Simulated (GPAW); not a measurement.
## 1T-HgBr2 monolayer: dipole along the normal against field, fitted and tested on a withheld row

System: 1T-HgBr2 monolayer, 2 Br and 1 Hg in the cell. Cell as run: a = 4.145, b = 4.145, c = 17.171 Å, angles 90.0, 90.0, 120.0°, 3 atoms. From the study “1T-HgBr2 monolayer in an electric field”.

Method: GPAW, PAW setups; layer in a repeated cell with vacuum, relaxation of atoms and in-plane cell; induced dipole against applied field (GPAW 26.7.0). Settings shared by all rows: cutoff 400 eV. The levels nearest the Fermi level on the mesh lie 2.11 eV apart, so the slab is gapped there: the smearing puts the Fermi level inside the gap, and from either face the ionisation energy is the work function plus 1.1 eV. Both are Kohn-Sham levels on the mesh, and semilocal gaps are too small, so the affinity tends to come out too large and the ionisation energy too small. The layer's cell and atoms come from the relaxation; spin-orbit coupling and temperature are left out.

The table, with one value held back:

```csv
field (V/Å),dipole along the normal (e·Å)
-0.2,-0.0776
-0.1,-0.0388
-0.05,-0.0194
0,-0.0003
0.05,0.0194
0.1,?
0.2,0.0777
0.3,0.1165
```

**Question.** What dipole along the normal should the row at field = 0.1 V/Å hold? Fit a suitable law to the other rows.

**Law.** In a weak field the induced dipole is proportional to the field, so the points should lie on a straight line whose intercept is the permanent dipole. In symbols, p = c0 + c1 F, with dipole along the normal in e·Å.

**Fit.** Least squares on 7 rows: the means are 0.0285714 for F and 0.0110714 for the value; the sums about the means are Sxx = 0.179286 and Sxy = 0.0696157. So c1 = Sxy/Sxx = 0.388295 and c0 = 0.0110714 − c1 × 0.0285714 = -2.2709e-5.

```csv
field (V/Å),computed,fit,computed − fit
-0.2,-0.0776,-0.07768,0.00008
-0.1,-0.0388,-0.03885,0.00005
-0.05,-0.0194,-0.01944,0.00004
0,-0.0003,-0.00002,-0.00028
0.05,0.0194,0.01939,0.00001
0.2,0.0777,0.07764,0.00006
0.3,0.1165,0.11647,0.00003
```

The slope, 0.388 e Å²/V, is the response of the cell; times 14.40 eV Å it is a polarisability volume α of 5.59 Å³. Over the cell's area of 14.88 Å², 4πα/A = 4.72 Å, which in a slab model is d (1 − 1/ε).

**Prediction.** At field = 0.1 V/Å the law predicts 0.03881 e·Å. The computed value is 0.0388 e·Å, within one unit of its last digit of the prediction. The row lies between fitted rows, so this is an interpolation. The miss is of the size of the rounding of the printed values.

Wall times in the study that this comes from, which may hold more runs than are used here (GPAW, whole script, PBE, HgBr2, 3 atoms, k-mesh 9×9, cutoff 400 eV): 8 runs, 49 s to 3.1 min each, on 1 thread of Arm Neoverse N1, shared host.

[Logs are printed without paths, hosts, clocks, repeated set-up lines and the standing remarks that a program may print on its own settings, such as how far it seeks lower states.]

[Hosts, paths, dates, database ids (printed as entryN), source tags and the programs' standing remarks are cut or masked in the printed files.]
